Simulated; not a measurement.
# N2 on Zr(0001), fcc start, 2x2 cell: work function, bands and core levels, part 3 of 4

Aim: how the adsorbate changes the work function, the valence spectrum and the core levels in N2 on Zr(0001), fcc start, 2x2 cell.

DFT, PBE, plane-wave PAW, default files, scalar-relativistic.

So far, work function, upper face (eV): step 2 (the clean face) 4.16; step 3 (relaxing the atoms) 4.17.

## (4) Bands by layer

This is the main run. States are solved along the surface zone's path and weighed by where they lie along the normal, since photoemission sees the top layers. The cell holds 4 small cells, so the bands are unfolded.

Input file input.yaml:

```yaml
crystal:
  lattice:
    - [6.46, 0.0, 0.0]
    - [3.23, 5.5945241084, 0.0]
    - [0.0, 0.0, 25.025]
  atoms:
    - { symbol: "N", position: [-0.1278757928, 0.3138758711, 0.6575346347] }
    - { symbol: "N", position: [0.1159196534, 0.1919467932, 0.6553771642] }
    - { symbol: Zr, position: [-0.0099209676, -0.0042473693, 0.6054263317] }
    - { symbol: Zr, position: [0.4538356891, 0.0229448014, 0.6171566238] }
    - { symbol: Zr, position: [-0.0097676581, 0.5140065657, 0.6054538555] }
    - { symbol: Zr, position: [0.5363827121, 0.4817548098, 0.6184872444] }
    - { symbol: Zr, position: [0.8434008832, 0.3281696557, 0.506134502] }
    - { symbol: Zr, position: [0.3462496472, 0.3345218558, 0.5114165344] }
    - { symbol: Zr, position: [0.8257282986, 0.8369905489, 0.5054451702] }
    - { symbol: Zr, position: [0.3462159838, 0.8188946899, 0.5114121131] }
    - { symbol: Zr, position: [0.0, 0.0, 0.402997003] }
    - { symbol: Zr, position: [0.5, 0.0, 0.402997003] }
    - { symbol: Zr, position: [0.0, 0.5, 0.402997003] }
    - { symbol: Zr, position: [0.5, 0.5, 0.402997003] }
    - { symbol: Zr, position: [0.833333333, 0.333333333, 0.2997003] }
    - { symbol: Zr, position: [0.333333333, 0.333333333, 0.2997003] }
    - { symbol: Zr, position: [0.833333333, 0.833333333, 0.2997003] }
    - { symbol: Zr, position: [0.333333333, 0.833333333, 0.2997003] }
kpoints:
  mp_grid: { grid: [6, 6, 1] }
scf:
  occupations: { method: fermi_dirac, width: 0.05 }
  n_extra_bands: 24
hamiltonian:
  xc: pbe
  pseudopotentials: { kind: paw }
output:
  forces: true
  write_potential: true
  volumetric_format: []
  dos:
    projected:
      site_lists:
        adsorbate: [0, 1]
        layer_1: [2, 3, 4, 5]
        layer_2: [6, 7, 8, 9]
        layer_3: [10, 11, 12, 13]
        other_layers: [14, 15, 16, 17]
    de: 0.05
    e_range: [-30, 12]
    method: { smearing: { sigma: 0.15, scheme: gaussian } }
  eigenstates:
    kpoints:
      - [0.33333333, -0.33333333, 0.0]
      - [0.25, -0.375, 0.0]
      - [0.16666667, -0.41666667, 0.0]
      - [0.08333333, -0.45833333, 0.0]
      - [0.0, 0.5, 0.0]
      - [-0.08333333, 0.45833333, 0.0]
      # [... 29 more points ...]
      - [0.25, 0.5, 0.0]
      - [0.29166667, -0.41666667, 0.0]
    e_range: [-8.0, 4.0]
    unfold:
      supercell_matrix: [[2, 0, 0], [0, 2, 0], [0, 0, 1]]
      layers:
        axis: 3
        edges: [0.13986, 0.4301, 0.4302, 0.557481, 0.578671, 0.817374]
efield:
  axis: 3
  dipole_correction: true
```

Started as:

```sh
$ dft run input.yaml --threads 8 --pin off --max-ram 20480MiB --backend cpu --events-out ev --progress --plain --runs-dir out
```

Numbers of over 12 decimals in the logs are rounded to 6 here.

What it wrote:

```text
[...]
Crystal: 18 atoms, lattice volume = 904.419 Å³
Basis set: ecut = 420 eV, 17663 PW (Γ), exchange–correlation on 90×90×360 points (8 copies of the dense FFT grid, shifted against one another)
Bands: 125, of which v1, the nominal top of the filled ones, is band 101 counted from 1 (100 counted from 0)
Symmetry: 1 space group operations
[...]
k-points: 20 of 36 (time reversal used)
[...]
SCF iter   1: F=—  HF=-67705.237014 eV  |F-HF|=—  |Δ(HF+E_count)|=         —  Δρ=6.18e-3  dr2=3.35e0  ethr=1.77e-3  p=-0.001 e·Å  D=-2.72e-4 V/Å  ΔV_dip=0.01 eV  dr2_dipole=2.39e-1  V_vac-E_F(+/−)=4.16/4.16 eV  ⟨swp⟩=8.8  Hψ=11540  notcnv=0
[...]
SCF iter   9: F=-67705.134334 eV  HF=-67705.134334 eV  |F-HF|=6.28e-8  |Δ(HF+E_count)|=   8.83e-8  Δρ=8.99e-7  dr2=1.63e-8  ethr=4.95e-11  p=0.011 e·Å  D=2.21e-3 V/Å  ΔV_dip=-0.06 eV  dr2_dipole=1.66e-10  V_vac-E_F(+/−)=4.17/4.22 eV  ⟨swp⟩=15.9  Hψ=19219  notcnv=0
SCF 1 converged in 9 iterations: F = -67705.134334 eV  dr2 = 1.63e-8
[...]
efield: sawtooth ramp at fractional position 0.9286 (kept from the solve that this one continues, or follows in the run), width 0.1000; the density the first Hamiltonian is built on has a dipole p = 0.011 e·Å; the dipole correction subtracts the counter field D = 2.21e-3 V/Å, which shifts the + side's vacuum level by -0.06 eV against the − side's; the planar-averaged density in the ramp window peaks in size at 4.3e-6 e/Å³
[...]
SCF converged after 9 iterations
Free energy (F): -67705.134334 eV
[...]
Internal energy: -67704.934376 eV  (E = F + TS)
E sigma→0 (E₀):  -67705.034355 eV
Entropy (-TS):   -0.199958 eV (-11.109 meV/atom)
Fermi energy:    3.597130 eV
Dipole field:    D = 0.002206 V/Å  (p = 0.011027 e·Å, saw-weighted, corrected)
Work function:   Φ+ = 4.1664 eV   Φ− = 4.2216 eV
[...]
--- Forces (eV/Å), atoms counted from 1 ---
  atom   1  N     -0.00340289     0.00229850    -0.01897235
  atom   2  N     -0.00425242     0.00209758    -0.00755982
  atom   3  Zr     0.00613951     0.00609733     0.01716145
  atom   4  Zr    -0.00647183     0.00507230     0.00136203
  atom   5  Zr    -0.00611478    -0.00850319     0.01515490
  atom   6  Zr     0.01499152    -0.00843770     0.00555187
  atom   7  Zr     0.00089772     0.00090301    -0.00504336
  atom   8  Zr     0.00221577     0.00247442     0.00000608
  atom   9  Zr    -0.00557767     0.00248834    -0.00502009
  atom  10  Zr    -0.00027065    -0.00233385    -0.00005761
  atom  11  Zr     0.02656191    -0.05503294    -0.72170880
  atom  12  Zr    -0.11323324     0.06532637    -0.38097736
  atom  13  Zr     0.06141133     0.00451467    -0.72068814
  atom  14  Zr    -0.00156647     0.00049430    -0.36029365
  atom  15  Zr    -0.00172982     0.00098610     0.54442108
  atom  16  Zr     0.00743170    -0.00626304     0.55590239
  atom  17  Zr     0.01396777    -0.00837944     0.52493170
  atom  18  Zr     0.00899054    -0.00379503     0.55588827
  max |Σ_I F_I| component: 5.86e-5 eV/Å
--- Band table (eV; the first three rows and the last of 20) ---
  k-point 0: bands = [... 97 lower, 3.7365, 3.8814, 3.9971, 4.0542, 4.1199, 4.2653, 4.3461, 4.4504, ... 20 higher]
  k-point 1: bands = [... 97 lower, 3.7148, 3.8133, 3.8847, 3.9085, 3.9742, 4.0624, 4.1516, 4.2071, ... 20 higher]
  k-point 2: bands = [... 97 lower, 3.3835, 3.5252, 3.5626, 3.5930, 3.6928, 3.7456, 3.7823, 3.8307, ... 20 higher]
  k-point 19: bands = [... 97 lower, 3.1693, 3.1901, 3.2713, 3.3630, 3.4508, 3.4905, 3.5196, 3.6434, ... 20 higher]
```

Run time: 2.7 min. Hardware: 8 threads of Arm Neoverse V1, shared host; peak memory 6.7 GiB; 22 min of CPU time.

Reading the cycles: dr2 is the Hartree energy of the density residual (eV), the measure of convergence; HF is the Harris–Foulkes estimate of the energy, which meets the free energy F at convergence.

Numbers from this step:

```yaml
fermi_energy: 3.597 eV
share_of_occupied_states_in_no_projected_shell: 0.0072 of the occupied states in the window
dos_at_the_fermi_level: 24.56 states/eV/cell
work_function_upper_face: 4.166 eV
work_function_lower_face: 4.221 eV
```

A(k,E), total over k along the path and E. Zero: Fermi level.

Ten even steps from '_' (0.0 eV⁻¹) to '@' (10.1 eV⁻¹), each cell a mean:
```
__....::::::::::==++++++++++++++++--::::::--------::....____
____....::::..::::==**%%@@@@##++--::::--======--------..____
..::--::::::::------++******++==--------::......::::::--::::
**++==----::::::--====--::::--==--::::::::::::..::------==**
::------::::::--==--::......::------::....________..::----::
====--==========::..____________..----::::..........::--====
++++==--====--..__________________....::::::::::::::----++++
--====::::::::..____________________....::::::::::::::------
....::----::..::..______________..::::::::........::----....
________::::....::::..______....::......::--========::..____
__________......__..::......::::____....::::::::..__________
____________..__..____........__........____________________
______________..__....________..____..______________________
________________..____........____..________________________
__________________..__________....__________________________
____________________..........______________________________
____________________________________________________________
____________________________________________________________
____________________________________________________________
____________________________________________________________
____________________________________________________________
____________________________________________________________
```
Columns: k along the path (Å⁻¹) from 0 to 3.07; rows upwards: E (eV) from -7.7 to 1.61.

A(k,E), top over k along the path and E. Zero: Fermi level.

Values in eV⁻¹, 12 rows by 16 columns, each cell a mean:
```
0.40 0.47 0.52 0.46 0.73 1.20 1.47 1.38 1.20 0.90 0.65 0.73 0.71 0.75 0.59 0.40
0.79 0.67 0.56 0.53 0.69 0.97 0.94 1.00 0.86 0.61 0.57 0.59 0.62 0.62 0.68 0.80
0.63 0.76 0.75 0.71 0.73 0.40 0.21 0.26 0.51 0.67 0.62 0.40 0.27 0.38 0.59 0.62
0.64 0.54 0.60 0.63 0.30 0.23 0.24 0.24 0.22 0.30 0.44 0.49 0.50 0.49 0.55 0.63
0.48 0.58 0.65 0.58 0.51 0.26 0.22 0.21 0.32 0.57 0.50 0.38 0.36 0.37 0.45 0.47
0.36 0.33 0.33 0.39 0.48 0.71 0.69 0.70 0.64 0.44 0.46 0.54 0.53 0.53 0.41 0.36
0.04 0.04 0.04 0.08 0.14 0.13 0.15 0.14 0.14 0.13 0.08 0.06 0.07 0.05 0.05 0.05
0.01 0.01 0.01 0.02 0.05 0.07 0.10 0.09 0.06 0.04 0.02 0.03 0.04 0.03 0.02 0.01
0.02 0.02 0.02 0.02 0.03 0.04 0.05 0.05 0.03 0.02 0.02 0.03 0.03 0.03 0.02 0.02
0.28 0.28 0.31 0.36 0.39 0.42 0.43 0.43 0.43 0.41 0.38 0.34 0.32 0.31 0.29 0.28
0.51 0.50 0.51 0.54 0.57 0.60 0.59 0.59 0.58 0.53 0.49 0.46 0.44 0.46 0.49 0.51
0.03 0.03 0.03 0.03 0.04 0.07 0.11 0.09 0.05 0.03 0.03 0.05 0.06 0.05 0.04 0.03
```
Columns: k along the path (Å⁻¹) from 0 to 3.07; rows upwards: E (eV) from -7.7 to 1.61.

A(k,E), middle over k along the path and E. Zero: Fermi level.

Ten even steps from '_' (0.00 eV⁻¹) to '@' (2.56 eV⁻¹), each cell a mean:
```
__..::::::::::::==**************++==------==------::......__
____....::::::----==**%%@@@@##==------==**++++====::::..____
....::::::----------++********==----::::......::::::........
==----====----::--====--::::--==--::..............--==----==
::--==::::::::--==--::......::------::....________..::====::
++++==------====--..__________..::====----::::::::::--==++++
%%##++======--..__________________..::::::::::::::----==##@@
==++++==--::::::__________________..::::::::::::::::--==++==
..::--++==::::::::..____________..::::::::::....::--++==::..
______..::::..__..::..______..::....__..--==++++**++--..____
__________::....____..::::::....____..::--------::..________
____________::__..______..______......::____________________
______________::__....______........::______________________
______________..::__..::::::..__..::________________________
__________________::..________::..__________________________
____________________::::::::::..____________________________
____________________________________________________________
____________________________________________________________
____________________________________________________________
____________________________________________________________
____________________________________________________________
____________________________________________________________
```
Columns: k along the path (Å⁻¹) from 0 to 3.07; rows upwards: E (eV) from -7.7 to 1.61.

A(k,E), bottom over k along the path and E. Zero: Fermi level.

Values in eV⁻¹, 12 rows by 16 columns, each cell a mean:
```
0.23 0.60 1.16 1.01 1.75 3.07 3.43 3.36 2.63 1.18 1.15 1.93 1.68 1.59 0.67 0.22
2.13 1.89 1.40 1.37 1.66 2.60 2.80 2.80 2.24 1.50 1.61 1.11 0.98 1.41 1.96 2.18
1.76 1.87 1.57 1.55 2.12 1.25 0.99 1.00 1.63 1.89 0.92 0.41 0.35 0.48 1.33 1.74
2.35 1.84 2.08 1.83 0.43 0.10 0.07 0.08 0.17 0.78 1.29 1.16 1.07 1.17 1.63 2.30
0.85 1.39 1.07 0.71 0.56 0.09 0.05 0.05 0.19 0.77 1.03 1.04 0.93 1.35 1.60 0.87
0.06 0.09 0.50 0.68 0.59 0.74 0.29 0.45 0.81 0.60 0.89 1.44 1.66 1.10 0.17 0.06
0.02 0.03 0.05 0.41 0.58 0.53 0.74 0.64 0.55 0.59 0.38 0.08 0.08 0.05 0.03 0.02
0.01 0.01 0.02 0.04 0.48 0.46 0.57 0.53 0.48 0.29 0.03 0.02 0.02 0.02 0.01 0.01
0.01 0.01 0.01 0.01 0.05 0.46 0.62 0.60 0.24 0.02 0.01 0.01 0.01 0.01 0.01 0.01
0.01 0.01 0.01 0.01 0.01 0.03 0.05 0.04 0.02 0.01 0.01 0.01 0.01 0.01 0.01 0.01
0.00 0.00 0.00 0.01 0.01 0.01 0.01 0.01 0.01 0.01 0.01 0.01 0.01 0.00 0.00 0.00
0.00 0.00 0.00 0.00 0.01 0.01 0.01 0.01 0.01 0.00 0.00 0.00 0.00 0.00 0.00 0.00
```
Columns: k along the path (Å⁻¹) from 0 to 3.07; rows upwards: E (eV) from -7.7 to 1.61.

Peaks of A(k,E) at the labelled points: for each region the eleven nearest the zero at most, each over 6 % of that point's highest, less those above the energy where the solved bands run out; weight and spread sum the levels within three half widths or 0.3 eV, so near peaks share levels. Peaks of the spectral function, the first 40 of 109 rows:

| point | weight on | E (eV) | A (1/eV) | weight near the peak | rms spread of levels (eV) |
| --- | --- | --- | --- | --- | --- |
| K | total | -2.72 | 0.676 | 0.362 | 0.103 |
| K | total | -2.52 | 1.159 | 0.362 | 0.103 |
| K | total | -1.98 | 1.781 | 0.829 | 0.12 |
| K | total | -1.62 | 3.604 | 1.37 | 0.157 |
| K | total | -1.28 | 9.048 | 3.532 | 0.116 |
| K | total | -1.02 | 5.248 | 4.744 | 0.221 |
| K | total | -0.74 | 7.058 | 2.916 | 0.143 |
| K | total | 0.14 | 8.781 | 4.172 | 0.124 |
| K | total | 0.98 | 1.068 | 0.414 | 0.176 |
| K | total | 1.26 | 0.726 | 0.266 | 0.162 |
| K | top | -1.98 | 0.986 | 0.33 | 0.105 |
| K | top | -1.28 | 1.013 | 0.422 | 0.125 |
| K | top | -1.02 | 0.669 | 0.45 | 0.19 |
| K | top | -0.76 | 0.598 | 0.313 | 0.16 |
| K | top | -0.18 | 0.71 | 0.386 | 0.141 |
| K | top | 0.02 | 1.1 | 0.444 | 0.132 |
| K | top | 0.14 | 0.859 | 0.649 | 0.176 |
| K | top | 0.42 | 1.314 | 0.585 | 0.14 |
| K | top | 0.98 | 0.645 | 0.299 | 0.172 |
| K | top | 1.26 | 0.379 | 0.179 | 0.162 |
| K | middle | -1.62 | 1.281 | 0.5 | 0.155 |
| K | middle | -1.28 | 3.374 | 1.412 | 0.126 |
| K | middle | -1 | 2.406 | 1.701 | 0.199 |
| K | middle | -0.74 | 1.878 | 1.166 | 0.166 |
| K | middle | -0.64 | 1.952 | 0.737 | 0.099 |
| K | middle | -0.3 | 0.607 | 0.12 | 0.096 |
| K | middle | 0.04 | 1.917 | 0.695 | 0.124 |
| K | bottom | -1.62 | 1.857 | 0.57 | 0.117 |
| K | bottom | -1.28 | 4.148 | 1.481 | 0.099 |
| K | bottom | -0.74 | 4.288 | 1.259 | 0.106 |
| K | bottom | 0.14 | 6.564 | 2.721 | 0.099 |
| Γ | total | -6 | 1.527 | 0.547 | 0.128 |
| Γ | total | -5.1 | 3.931 | 0.973 | 0 |
| Γ | total | -4.1 | 3.805 | 0.939 | 0 |
| Γ | total | -3.2 | 3.851 | 0.925 | 0 |
| Γ | total | -2.78 | 3.26 | 0.919 | 0.089 |
| Γ | total | -0.1 | 4.4 | 1.35 | 0.099 |
| Γ | total | 0.12 | 2.551 | 1.586 | 0.172 |
| Γ | total | 0.48 | 6.448 | 2.551 | 0.135 |
| Γ | total | 0.88 | 14.19 | 5.926 | 0.111 |

The DOS has structure finer than the step of the table below, so its rows give means over 1 eV, whole bins alone (the curve runs from -29.6 to 1.32 eV). Peaks (eV: height): total -26.6: 98.9, 0.9: 28.6; Zr 4d -1.8: 17.0, -0.8: 23.1, 0.9: 24.4; Zr 5s -4.0: 3.21, -3.2: 4.47, -2.6: 6.17, -0.2: 2.05; N 2p -6.8: 4.15, -6.3: 5.21, -6.0: 5.05, -2.7: 1.98; Zr 5p* -19.7: 0.607, 0.9: 2.04.

* holds the states left over by the projection beside any projected weight of its own. DOS against E, zero at the Fermi level; means over each step; values in states/eV/cell:

| E (eV) | total | Zr 4d | Zr 5s | N 2p | Zr 5p* | N 2s | Zr 4p |
| --- | --- | --- | --- | --- | --- | --- | --- |
| -29 | 0 | 0 | 0 | 0 | 0 | 0 | 0 |
| -28 | 1.81 | 0.0198 | 0.0186 | 0.0260 | 0 | 0.0711 | 1.67 |
| -27 | 74.8 | 0.636 | 0.458 | 0.142 | 0 | 0.0668 | 73.4 |
| -26 | 19.4 | 0.0860 | 0.0312 | 0.00744 | 0 | 0.00171 | 19.3 |
| -25 | 0 | 0 | 0 | 0 | 0 | 0 | 0 |
| -24 | 0 | 0 | 0 | 0 | 0 | 0 | 0 |
| -23 | 0 | 0 | 0 | 0 | 0 | 0 | 0 |
| -22 | 0 | 0 | 0 | 0 | 0 | 0 | 0 |
| -21 | 0 | 0 | 0 | 0 | 0 | 0 | 0 |
| -20 | 1.86 | 0.120 | 0.0794 | 0.343 | 0.157 | 1.15 | 0 |
| -19 | 0.141 | 0.00911 | 0.00597 | 0.0260 | 0.0120 | 0.0873 | 0 |
| -18 | 0 | 0 | 0 | 0 | 0 | 0 | 0 |
| -17 | 0 | 0 | 0 | 0 | 0 | 0 | 0 |
| -16 | 0 | 0 | 0 | 0 | 0 | 0 | 0 |
| -15 | 0 | 0 | 0 | 0 | 0 | 0 | 0 |
| -14 | 0 | 0 | 0 | 0 | 0 | 0 | 0 |
| -13 | 0 | 0 | 0 | 0 | 0 | 0 | 0 |
| -12 | 0.704 | 0.0950 | 0.0238 | 0.136 | 0.0205 | 0.429 | 0 |
| -11 | 1.30 | 0.174 | 0.0443 | 0.250 | 0.0380 | 0.789 | 0 |
| -10 | 0 | 0 | 0 | 0 | 0 | 0 | 0 |
| -9 | 0 | 0 | 0 | 0 | 0 | 0 | 0 |
| -8 | 0 | 0 | 0 | 0 | 0 | 0 | 0 |
| -7 | 2.06 | 0.263 | 0.224 | 1.43 | 0.0560 | 0.0853 | 0 |
| -6 | 3.94 | 0.541 | 0.150 | 3.02 | 0.0852 | 0.142 | 0 |
| -5 | 0.708 | 0.0152 | 0.671 | 0.00760 | 0.0127 | 0.00173 | 0 |
| -4 | 2.17 | 0.187 | 1.90 | 0.0194 | 0.0639 | 0.00708 | 0 |
| -3 | 9.26 | 4.44 | 3.86 | 0.728 | 0.212 | 0.0233 | 0 |
| -2 | 19.4 | 14.5 | 3.43 | 1.01 | 0.434 | 0.0419 | 0 |
| -1 | 21.4 | 18.7 | 1.51 | 0.363 | 0.751 | 0.0298 | 0 |
| 0 | 24.5 | 20.9 | 1.80 | 0.365 | 1.41 | 0.0401 | 0 |

[end of part 3 of 4]

[Logs are printed without paths, hosts, clocks, repeated set-up lines and the standing remarks that a program may print on its own settings, such as how far it seeks lower states.]

[Hosts, paths, dates, database ids (printed as entryN), source tags and the programs' standing remarks are cut or masked in the printed files.]

[Maps of the electrostatic potential energy from the program leave out the sawtooth potential of an applied field or a dipole correction, so their vacuum need not be flat; work functions include it.]
